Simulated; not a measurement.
# MnS (Fm-3m): electron–phonon coupling and resistivity, part 4 of 6

Question: is the lattice of MnS (Fm-3m) stable, and if so, what are its coupling constant and resistivity?

DFT PBE, scalar-relativistic, plane waves, PAW; PAW set soft_1.

So far, resistivity at 300 K (μΩ cm): step 4 (resistivity: q 2×2×2, k 6×6×6, scattering 8×8×8) 21.7; step 5 (k-mesh 8×8×8, scattering mesh 12×12×12) 21.3; step 6 (cutoff 700 eV) 21.7. Also log mean phonon energy ħω_log, spin up (meV): step 4 17.8; step 5 17.5; step 6 17.8. The relaxed cell has a = 5.119 Å (conventional setting).

### Step 7. Coupling and resistivity: q 3×3×3, k 9×9×9, scattering 16×16×16

The next rung changes the q mesh, which sets the reach of the force constants and couplings; the k mesh of the density and its response; the scattering mesh, which samples the Fermi surface.

File input.yaml:

```yaml
crystal:
  lattice:
    - [0.0, 2.5594052765, 2.5594052765]
    - [2.5594052765, 0.0, 2.5594052765]
    - [2.5594052765, 2.5594052765, 0.0]
  atoms:
    - { symbol: Mn, position: [0.0, 0.0, 0.0], spin: 4.5 }
    - { symbol: S, position: [0.5, 0.5, 0.5], spin: 0.16 }
kpoints:
  mp_grid: { grid: [9, 9, 9] }
hamiltonian:
  xc: pbe
  pseudopotentials: { kind: paw, paw: { folder: soft_1 } }
scf:
  occupations: { method: gaussian, width: 0.15 }
output:
  eigenvalues: true
  populations: true
magnetization:
  spin_polarized: true
phonons:
  method: dfpt
  qmesh: [3, 3, 3]
  temperatures: { t_max: 1000, t_step: 50 }
  qpath:
    path:
      - [[0.0, 0.0, 0.0], [0.5, 0.0, 0.5], [0.625, 0.25, 0.625]]
      - [[0.375, 0.375, 0.75], [0.0, 0.0, 0.0], [0.5, 0.5, 0.5], [0.5, 0.25, 0.75], [0.5, 0.0, 0.5]]
    npoints: 10
  electrical_resistivity:
    mesh: [16, 16, 16]
    temperatures: [20.0, 50.0, 77.0, 100.0, 150.0, 200.0, 300.0, 400.0, 600.0, 800.0]
```

Launch:

```
$ dft run input.yaml --threads 4 --pin off --max-ram 12288MiB --backend cpu --events-out ev --progress --plain --runs-dir out
```

Numbers of over 12 decimals in the logs are rounded to 6 here.

The log of the run:

```text
[...]
Crystal: 2 atoms, lattice volume = 33.531 Å³
Basis set: ecut = 420 eV, 645 PW (Γ), exchange–correlation on 50×50×50 points (8 copies of the dense FFT grid, shifted against one another)
Bands: 17, of which v1, the nominal top of the filled ones, is band 11 counted from 1 (10 counted from 0)
Symmetry: 48 space group operations
[...]
k-points: 35 of 729
[...]
Starting moments: Σ|m| = 4.66 μB on 2 of 2 sites
[...]
SCF 1 converged in 11 iterations: F = -4801.844076 eV  dr2 = 5.81e-9
[...]
SCF iter   6: F=-4801.844076 eV  HF=-4801.844076 eV  |F-HF|=9.09e-13  |Δ(HF+E_count)|=  5.46e-12  Δρ=2.72e-8 (↑2.72e-8 ↓9.41e-9)  dr2=3.48e-13  dr2_m=6.99e-14  M=4.571 μB ∫|m|=4.571 μB  ethr=1.00e-12  ⟨swp⟩=4.1  Hψ=4318  notcnv=0
SCF 2 converged in 6 iterations: F = -4801.844076 eV  dr2 = 3.48e-13
[...]
SCF iter   5: F=-4801.844076 eV  HF=-4801.844076 eV  |F-HF|=9.09e-13  |Δ(HF+E_count)|=  1.82e-12  Δρ=1.32e-7 (↑1.32e-7 ↓8.35e-8)  dr2=5.00e-12  dr2_m=1.74e-12  M=4.571 μB ∫|m|=4.571 μB  ethr=1.00e-12  ⟨swp⟩=2.1  Hψ=2107  notcnv=0
SCF 3 converged in 5 iterations: F = -4801.844076 eV  dr2 = 5.00e-12
[...]
SCF iter   6: F=-4801.844076 eV  HF=-4801.844076 eV  |F-HF|=9.09e-13  |Δ(HF+E_count)|=  5.46e-12  Δρ=2.72e-8 (↑2.72e-8 ↓9.23e-9)  dr2=3.32e-13  dr2_m=7.08e-14  M=4.571 μB ∫|m|=4.571 μB  ethr=1.00e-12  ⟨swp⟩=1.5  Hψ=2709  notcnv=0
SCF 4 converged in 6 iterations: F = -4801.844076 eV  dr2 = 3.32e-13
[...]
SCF converged after 6 iterations
Magnetization: 4.5713 μB (12.7857 up, 8.2143 down)
Absolute magnetization: 4.5714 μB (∫|ρ↑−ρ↓|, with the PAW one-centre terms)
[...]
Per-site moments (μB) at R_I (Å): [(4.082209, 1.055755), (0.136113, 1.055755)]
Free energy (F): -4801.844076 eV
[...]
Internal energy: -4801.832220 eV  (E = F + TS)
E sigma→0 (E₀):  -4801.838148 eV
Entropy (-TS):   -0.011856 eV (-5.928 meV/atom)
Fermi energy:    11.096284 eV
[...]
--- Band table (eV; the first three rows and the last of 70) ---
  k-point 0 ↑: bands = [... 7 lower, 7.6901, 7.7942, 7.7942, 9.1127, 9.1127, 9.1127, 13.1626, 19.6781, ... 2 higher]
  k-point 1 ↑: bands = [... 7 lower, 7.3685, 7.7690, 7.7690, 8.6836, 9.5917, 9.5917, 13.9279, 18.7346, ... 2 higher]
  k-point 2 ↑: bands = [... 7 lower, 6.7616, 7.9308, 7.9308, 8.4836, 10.3939, 10.3939, 14.8464, 18.1052, ... 2 higher]
  k-point 34 ↓: bands = [... 7 lower, 6.8617, 11.8140, 12.1186, 12.3085, 12.5826, 12.7146, 16.7905, 18.4319, ... 2 higher]
[...]
ASR residual: 1.202e-5 → 0.000e0 eV/Å²; symmetrization residual: 2.314e-8 eV/Å²
  ASR residual per site (eV/Å²): 1.18e-5 1.20e-5
  Γ frequencies (cm⁻¹): 0.00 0.00 0.00 214.44 214.44 214.44
--- Phonons (arbitrary-q DFPT): 4 irreducible q on the 3×3×3 mesh ---
[...]
interpolated dispersion: 62 rows × 6 modes
[...]
--- Electrical resistivity: potentials and phonons of a 3×3×3 supercell ---
[...]
at the Fermi level of each mesh (of a tensor a third of its trace):
[...]
16×16×16     up              0.4848              3.8328    0.4160    0.4744          16.805
       16×16×16   down              0.4682              2.9775    0.3580    0.4337          17.981
          8×8×8     up              0.4546              3.7346    0.3875    0.4518          17.378
          8×8×8   down              0.4672              2.8931    0.3408    0.4170          18.051
          4×4×4     up              0.3468              2.7058    0.2236    0.3602          17.933
          4×4×4   down              0.4130              2.4815    0.2471    0.3078          18.646
  resistivity on the deck's mesh, µΩ·cm:
[...]
20.00     1.7641e-2              no     1.7641e-2     1.7641e-2     1.7641e-2       3.2041e-2         2.5289e-2
     50.00     7.9094e-1              no     7.9093e-1     7.9093e-1     7.9094e-1        1.0998e0         8.1960e-1
     77.00      2.6254e0             yes      2.6254e0      2.6254e0      2.6254e0        3.1225e0          2.4962e0
    100.00      4.6278e0             yes      4.6278e0      4.6278e0      4.6278e0        5.1297e0          4.2317e0
    150.00      9.2072e0             yes      9.2072e0      9.2072e0      9.2072e0        9.6022e0          8.1430e0
    200.00      1.3617e1             yes      1.3617e1      1.3617e1      1.3617e1        1.3969e1          1.1927e1
    300.00      2.2010e1             yes      2.2010e1      2.2010e1      2.2010e1        2.2444e1          1.9175e1
    400.00      3.0159e1             yes      3.0159e1      3.0159e1      3.0159e1        3.0788e1          2.6238e1
    600.00      4.6248e1             yes      4.6248e1      4.6248e1      4.6248e1        4.7527e1          4.0212e1
    800.00      6.2304e1             yes      6.2304e1      6.2304e1      6.2304e1        6.4630e1          5.4179e1
[...]
vibrations of 27 cells: unjudged by the run; compare a larger repeat
[...]
--- Löwdin populations: 2 sites ---
  site symbol       q [e]    m [muB]
     0     Mn     14.0321     4.3379
     1      S      6.8041     0.1996
  spilling = 0.007802 (of n_electrons = 21.000000)
```

Run time: 96 s. Hardware: 4 threads of Intel Xeon Platinum 8488C (Sapphire Rapids), shared host; peak memory 1.3 GiB.

Numbers from this step:

| Quantity | Value |
| --- | --- |
| magnetization | 4.571 μB |
| absolute magnetization | 4.571 μB |
| site moments | 4.082, 0.1361 μB |
| zero point energy | 0.06345 eV/cell |
| highest frequency, solved or plainly interpolated | 279.1 cm⁻¹ |
| Debye temperature (second moment) | 336 K |
| resistivity at 300 K | 22.01 μΩ cm |
| resistivity times mean free path | 11.99, 11.99, 11.99 × 10⁻¹⁶ Ω m² (xx, yy, zz) |
| coupling λ by branch | 0.0666, 0.0807, 0.102, 0.0612, 0.0361, 0.041 (branches by rank of frequency) |
| coupling constant λ, spin up | 0.416 |
| coupling constant λ, spin down | 0.358 |
| log mean phonon energy ħω_log, spin up | 16.8 meV |
| log mean phonon energy ħω_log, spin down | 17.98 meV |
| density of states at the Fermi level, spin up | 0.4848 states/eV a spin and cell |
| density of states at the Fermi level, spin down | 0.4682 states/eV a spin and cell |
| transport coupling constant λ_tr, spin up | 0.4744, 0.4744, 0.4744 (xx, yy, zz) |

Phonon-limited, linearised Boltzmann equation on a 16x16x16 mesh. Resistivity, along x against temperature:

| temperature (K) | resistivity, along x (μΩ cm) |
| --- | --- |
| 20 | 0.0176 |
| 50 | 0.791 |
| 77 | 2.62 |
| 100 | 4.63 |
| 150 | 9.21 |
| 200 | 13.6 |
| 300 | 22.0 |
| 400 | 30.2 |
| 600 | 46.2 |
| 800 | 62.3 |

By its own test the run is not converged in the mesh. λ = 0.388 and 22.0 μΩ cm at 300 K, against 0.382 and 21.3 in the run with q 2×2×2, k 8×8×8, scattering 12×12×12 (+1.3 % and +3.4 %).

(Continued in part 5 of 6.)

[Logs are printed without paths, hosts, clocks, repeated set-up lines and the standing remarks that a program may print on its own settings, such as how far it seeks lower states.]

[Hosts, paths, dates, database ids (printed as entryN), source tags and the programs' standing remarks are cut or masked in the printed files.]
